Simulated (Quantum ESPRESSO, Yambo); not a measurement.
# A GW chain in Yambo: SnS2 (1T monolayer), part 3 of 3

Wanted: ground state, empty states, screening and self-energy for SnS2 (1T monolayer).

Quantum ESPRESSO 7.5 and Yambo 5.3.0; PBE and many-body steps on it, plane waves. Known limits of the many-body steps: not at the basis limit; no spin-orbit coupling.

So far. Step 4 (Bands along the symmetry lines): The gap is 1.564 eV, −0.064 eV from the run before at this level. Step 5 (Empty states on the mesh, 6×6×1 mesh, 83 bands): On this mesh the gap is 1.563 eV.

### 7. Screening and self-energy, 6×6×1 mesh, 83 bands, screening to 95.2 eV

G0W0 replaces the xc potential by the self-energy, built once from these orbitals. Only a window of levels is corrected, while the sums run over the empty bands that the input names.

This step: G0W0 on PBE, plane waves, norm-conserving pseudopotentials.

Input file gw1.in:

```
HF_and_locXC
gw0
dyson
ppa
em1d
rim_cut
rim_w
RandQpts= 3000000
RandGvec= 100 RL
CUTGeo= "slab z"
RandGvecW= 9 RL
EXXRLvcs= 84 Ry
VXCRLvcs= 336 Ry
Chimod= "HARTREE"
% BndsRnXp
 1 | 83 |
%
NGsBlkXp= 7 Ry
% LongDrXp
 1 | 1 | 0 |
%
% GbndRnge
 1 | 83 |
%
DysSolver= "n"
ExtendOut
PPAPntXp= 27.21138 eV
% QPkrange
 2 | 2 | 16 | 19 |
 4 | 4 | 16 | 19 |
 1 | 1 | 16 | 19 |
%
```

Launch:

```console
$ OMP_NUM_THREADS=2 mpirun -n 4 yambo -F gw1.in -J gw1 -C gw1 > gw1.log
```

Output:

```text
 Yambo, version 5.3.0

 [02] CORE Variables Setup
 =========================

  [... cell, symmetries and grids as in the set-up ...]

  [02.05] Energies & Occupations
  ==============================

  [X] === General ===
  [X] Electronic Temperature                        :  0.000000  0.000000 [eV K]
  [X] Bosonic    Temperature                        :  0.000000  0.000000 [eV K]
  [X] Finite Temperature mode                       : no
  [X] El. density                                   :  0.19067E+24 [cm-3]
  [X] Fermi Level                                   : -1.472907 [eV]

  [X] === Gaps and Widths ===
  [X] Conduction Band Min                           :  1.563148 [eV]
  [X] Valence Band Max                              :  0.000000 [eV]
  [X] Filled Bands                                  :  17
  [X] Empty Bands                                   :   18   83
  [X] Direct Gap                                    :  1.797267 [eV]
  [X] Direct Gap localized at k                     :   4
  [X] Indirect Gap                                  :  1.563148 [eV]
  [X] Indirect Gap between kpts                     :   2   4
  [X] Last valence band width                       :  0.560806 [eV]
  [X] 1st conduction band width                     :  1.274001 [eV]

 [03] Transferred momenta grid and indexing
 ==========================================

 IBZ Q-points                                      :   7
 BZ  Q-points                                      :   36

 K/Q-points units:
 rlu = crystal or reduced units; cc = cartesian coordinates; iku = interal k-units

 Q [1]          [rlu]:  0.000000  0.000000  0.000000
 Q [2]          [rlu]: -0.25544E-17  0.16667       0.0000
 Q [3]          [rlu]: -0.51087E-17  0.33333       0.0000
 Q [4]          [rlu]:  0.76631E-17 -0.50000       0.0000
 Q [5]          [rlu]:  0.166667  0.166667  0.000000
 Q [6]          [rlu]:  0.166667  0.333333  0.000000
 Q [7]          [rlu]:  0.333333  0.333333  0.000000

 [04] Coloumb potential Random Integration (RIM)
 ===============================================

 Performing RIM of v_slab

  [04.01] RIM initialization
  ==========================

  * Diagonal components only detected *

  8 x (sBL volume)        :  0.045808 [a.u.]
  sBZ random points       :  3000000
  Points outside the sBZ  :  24000829
  RL volume               :  0.206136 [a.u.]
  Integrated volume       :  0.206128 [a.u.]

  [04.02] RIM integrals
  =====================

  Gamma point sphere radius             :  0.040553 [a.u.]
  Points outside the sphere             :  2398884
  [Int_sBZ(q=0) 1/q^2]*(Vol_sBZ)^(-1/3) =:  7.515217
                                 should be <:  7.795600

  Summary of Coulomb integrals for non-metallic bands |Q|[au] RIM/Bare

  Q [1] 0.100000E-4 0.964033 * Q [2] 0.172709 1.009679
  Q [5] 0.299141 1.028084 * Q [3] 0.345418 1.025441
  Q [6] 0.456945 1.018153 * Q [4] 0.518127 1.014935
  Q [7] 0.598282 1.011400
  Non-periodic chartesian directions : none
  Optical renormalization            :  28.34589 [au]
  Polarizability dimension           : length

 [05] Coloumb potential CutOffslab
 =================================

 Cut directionsZ
 Slab Cutoff:Z
 Symmetry test passed : yes

 [06] Dipoles
 ============

  [06.01] Setup: observables and procedures
  =========================================

  [WARNING] [x,Vnl] slows the Dipoles computation. To neglect it rename the ns.kb_pp file

 [07] Dynamic Dielectric Matrix (PPA)
 ====================================

 [WR./gw1//ndb.pp]---------------------------------------------------------------
  Brillouin Zone Q/K grids (IBZ/BZ)                :    7   36    7   36
  RL vectors                                       :  18639 [WF]
  Coulomb cutoff potential                         : slab z
  Electronic Temperature                           :  0.000000 [K]
  Bosonic    Temperature                           :  0.000000 [K]
  PPA    diel. fun.  energies                      : Perdew, Burke & Ernzerhof(X)+Perdew, Burke & Ernzerhof(C)
  wavefunctions                                    : Perdew, Burke & Ernzerhof(X)+Perdew, Burke & Ernzerhof(C)
  Global Gauge                                     : length
  X matrix size                                    :   353
  X band range                                     :    1   83
  X e/h energy range                               : -1.000000 -1.000000 [eV]
  X Time ordering                                  : R
  X Hxc Kernel                                     : HARTREE
  X Drude frequency                                :  0.000000  0.000000
  X poles                                          :  100.0000 [o/o]
  RL vectors in the sum                            :  18639
  [r,Vnl] included                                 : yes
  Field direction                                  :  0.707107E-5  0.707107E-5   0.00000
  BZ energy Double Grid                            : no
  BZ energy DbGd points                            : 0
  BZ Q point size factor                           : -1.000000
  X Optical Averaged directions                    : none

 [08] Local Exchange-Correlation + Non-Local Fock
 ================================================

 [VXC] Plane waves :  125187
 [EXS] Plane waves :  15665

 QP @ state[ 1 ] K range:  1  2
 QP @ state[ 1 ] b range:  16  19
 QP @ state[ 2 ] K range:   4   4
 QP @ state[ 2 ] b range:  16  19

 [xc] Functional : Perdew, Burke & Ernzerhof(X)+Perdew, Burke & Ernzerhof(C)
 [xc] LIBXC used to calculate xc functional
  PP Number of Atomic Species                      :  2
  NLCC RL compoments                               :  125187
  PP Number of Atomic Species                      :  2
  NLCC RL compoments                               :  125187

 [xc] E_xc :  -22.34428 [Ha]
      E_xc :  -44.68855 [Ry]

  Local XC kind (lXC) : Perdew, Burke & Ernzerhof(X)+Perdew, Burke & Ernzerhof(C)
  Non-Local XC kind (nlXC) : Hartree-Fock

  Corrections @ K [1] :  [eV]
 <16|nlXC|16> = -16.03658 -0.10871E-17 <16|lXC|16> = -13.56240  0.75527E-15
 <17|nlXC|17> = -16.03658 -0.94937E-17 <17|lXC|17> = -13.56240  0.18882E-15
 <18|nlXC|18> = -9.232389 -0.23741E-17 <18|lXC|18> = -12.72253  0.37763E-15
 <19|nlXC|19> = -6.687044  0.16118E-17 <19|lXC|19> = -10.93136  0.37763E-15

  Corrections @ K [2] :  [eV]
 <16|nlXC|16> = -15.66430  0.40290E-17 <16|lXC|16> = -12.40257  0.22992E-29
 <17|nlXC|17> = -15.99624 -0.45740E-17 <17|lXC|17> = -13.50486 -0.47204E-16
 <18|nlXC|18> = -9.729496  0.47533E-17 <18|lXC|18> = -13.51638 -0.38353E-16
 <19|nlXC|19> = -6.545605 -0.26712E-17 <19|lXC|19> = -10.89920  0.28323E-15

  Corrections @ K [4] :  [eV]
 <16|nlXC|16> = -15.91790  0.38936E-18 <16|lXC|16> = -12.81513 -0.47204E-16
 <17|nlXC|17> = -15.98393 -0.10973E-16 <17|lXC|17> = -13.33579  0.25667E-15
 <18|nlXC|18> = -9.005317  0.22963E-18 <18|lXC|18> = -12.41370  0.11956E-28
 <19|nlXC|19> = -6.372516 -0.19049E-17 <19|lXC|19> = -10.74007 -0.59005E-16

 [09] Dyson equation: Newton solver
 ==================================

  [09.01] RIM-W interpolation
  ===========================

  [WARNING] RIM-W works only for 2D semiconductors with slab cutoff
  Found compatible q grid: 2D
  q_min[ 1 ]:  0.16667      0.18334E-11   0.0000     [rlu]
   0.166667  0.083333  0.000000 [iku]
  q_min[ 2 ]:  0.25544E-17  0.16667       0.0000     [rlu]
   0.10389E-10  0.16667       0.0000     [iku]
  G-vectors :   9
  G-vectors loaded:   63
  Number of interpolated frequencies:  2

  Evaluating coefficients q = 0
  Evaluating coefficients q = 0

  [09.02] RIM-W integrals
  =======================

  8 x (sBL volume)        :  0.045808 [a.u.]
  sBZ random points       :  3000000
  Points outside the sBZ  :  24000829
  RL volume               :  0.206136 [a.u.]
  Integrated volume       :  0.206128 [a.u.]

  [09.03] RIM integrals
  =====================

  Comparison between head Wc = W - v averages: < Wc > [au] RIM-W/RIM

   < -Wc [Q = 1] > 0.286734E-1 0.268948E-4 * < -Wc [Q = 2] > 0.005031 0.004855
   < -Wc [Q = 3] > 0.956029E-3 0.938365E-3 * < -Wc [Q = 4] > 0.330003E-3 0.326343E-3
   < -Wc [Q = 5] > 0.001384 0.001356 * < -Wc [Q = 6] > 0.468587E-3 0.463864E-3
   < -Wc [Q = 7] > 0.228113E-3 0.226963E-3

  Comparison between head Wc = W - v averages: < Wc > [au] RIM-W/RIM

   < -Wc [G = 1,G`=0] > 0.286734E-1 0.268948E-4 * < -Wc [G = 2,G`=0] >-0.001882 0.000000
   < -Wc [G = 3,G`=0] >-0.001882 0.000000 * < -Wc [G = 4,G`=0] > 0.764641E-5  0.00000
   < -Wc [G = 5,G`=0] > 0.766454E-5  0.00000 * < -Wc [G = 6,G`=0] > 0.135890E-3  0.00000
   < -Wc [G = 7,G`=0] > 0.135869E-3  0.00000 * < -Wc [G = 8,G`=0] >-0.294439E-4  0.00000
   < -Wc [G = 9,G`=0] >-0.294422E-4  0.00000

 [10] G0W0 (W PPA)
 =================

 [  GW  ] Bands range     :    1   83
 [GW/PPA] G damping       :  0.100000 [eV]

 QP @ state[ 1 ] K range:  1  2
 QP @ state[ 1 ] b range:  16  19
 QP @ state[ 2 ] K range:   4   4
 QP @ state[ 2 ] b range:  16  19

  Sc/G bands                                       :    1   83
  Sc/G damping                                     :  0.100000 ev
  Sc bands terminator                              : no
  Sx RL components                                 :  15665

  QP @ state[ 1 ] K range                          :  1  2
  QP @ state[ 1 ] b range                          :  16  19
  QP @ state[ 2 ] K range                          :   4   4
  QP @ state[ 2 ] b range                          :  16  19
  GF energies kind                                 : Perdew, Burke & Ernzerhof(X)+Perdew, Burke & Ernzerhof(C)
  GF WF`s kind                                     : Perdew, Burke & Ernzerhof(X)+Perdew, Burke & Ernzerhof(C)
  Xs energies kind                                 : Perdew, Burke & Ernzerhof(X)+Perdew, Burke & Ernzerhof(C)
  Xs WF`s kind                                     : Perdew, Burke & Ernzerhof(X)+Perdew, Burke & Ernzerhof(C)

 [14] Game Over & Game summary
```

Hardware: 4 MPI ranks of Arm Neoverse V2, shared host.

Numbers from this step:

```yaml
g0w0_gap_on_the_points_computed: 3.135 eV
starting_gap_on_the_mesh: 1.563 eV
k_of_the_valence_top: 0, 0.1667, 0
k_of_the_conduction_bottom: 0, -0.5, 0
least_direct_g0w0_gap_on_the_computed_points: 3.421 eV
z_at_the_valence_top: 0.7575
z_at_the_conduction_bottom: 0.7834
```

The gap on the mesh goes from 1.56 eV to 3.14 eV, a correction of +1.57 eV. The start differs from the 1.63 eV found before because the two sample other k points.

Limits: finite bands, cutoff and mesh; no spin-orbit coupling. v1 is the top filled band, c1 the lowest empty one. Levels before and after the correction, in eV, zero at the valence-band top of each column:

```
           conduction bottom  valence top
Kohn-Sham               1.56         0.00
     G0W0               3.14         0.00
```

```
                    level  energy (eV)
Kohn-Sham  (0 0.167 0) v2       -0.613
Kohn-Sham  (0 0.167 0) v1        0.000
Kohn-Sham  (0 0.167 0) c1        2.837
Kohn-Sham  (0 0.167 0) c2        4.634
Kohn-Sham   (0 -0.5 0) v2       -0.429
Kohn-Sham   (0 -0.5 0) v1       -0.234
Kohn-Sham   (0 -0.5 0) c1        1.563
Kohn-Sham   (0 -0.5 0) c2        4.796
     G0W0  (0 0.167 0) v2       -0.839
     G0W0  (0 0.167 0) v1        0.000
     G0W0  (0 0.167 0) c1        4.551
     G0W0  (0 0.167 0) c2        6.165
     G0W0   (0 -0.5 0) v2       -0.611
     G0W0   (0 -0.5 0) v1       -0.285
     G0W0   (0 -0.5 0) c1        3.135
     G0W0   (0 -0.5 0) c2        6.302
```

### 8. Where the time went

Times are wall times on the hardware named with each run, good to a factor of about two.

```
                          step   time  memory (GiB)
                    relaxation   85 s           1.2
                  ground state   16 s           1.1
bands along the symmetry lines  8.7 s          0.97
      empty states on the mesh   14 s          0.93
```

### 9. What came out

```json
{
  "PBE gap": "1.56 eV, indirect",
  "G0W0 gap on the mesh": "3.14 eV",
  "GW settings": "6×6×1 mesh, 83 bands, screening to 95.2 eV, Godby-Needs plasmon pole",
  "known limits": "not at the basis limit; no spin-orbit coupling"
}
```

**Reading.** G0W0 moves the gap on the mesh from 1.56 eV to 3.14 eV (+1.57 eV), with Z of 0.76 and 0.78 at the edges. Only 3 of the mesh's irreducible points were corrected, so a valley elsewhere could overtake. Bands and cutoff are finite, so the gap is not at the basis limit. The miss can reach some tenths of an eV and take either sign; the mesh is an error of its own. In the G0W0 run levels were corrected at 3 k points alone, so a gap called «on the mesh» is the least over those, and an edge elsewhere would be missed. The many-body steps are scalar-relativistic: spin-orbit coupling is not in them.

[Paths, hosts, dates, memory and timing lines, banners, echoed tables and standing remarks are left out of the program output.]

[Logs are printed without paths, hosts, clocks, repeated set-up lines and the standing remarks that a program may print on its own settings, such as how far it seeks lower states.]

[Runs of the session that timed out or met a known fault of the program may be left out.]

[Hosts, paths, dates, database ids (printed as entryN), source tags and the programs' standing remarks are cut or masked in the printed files.]
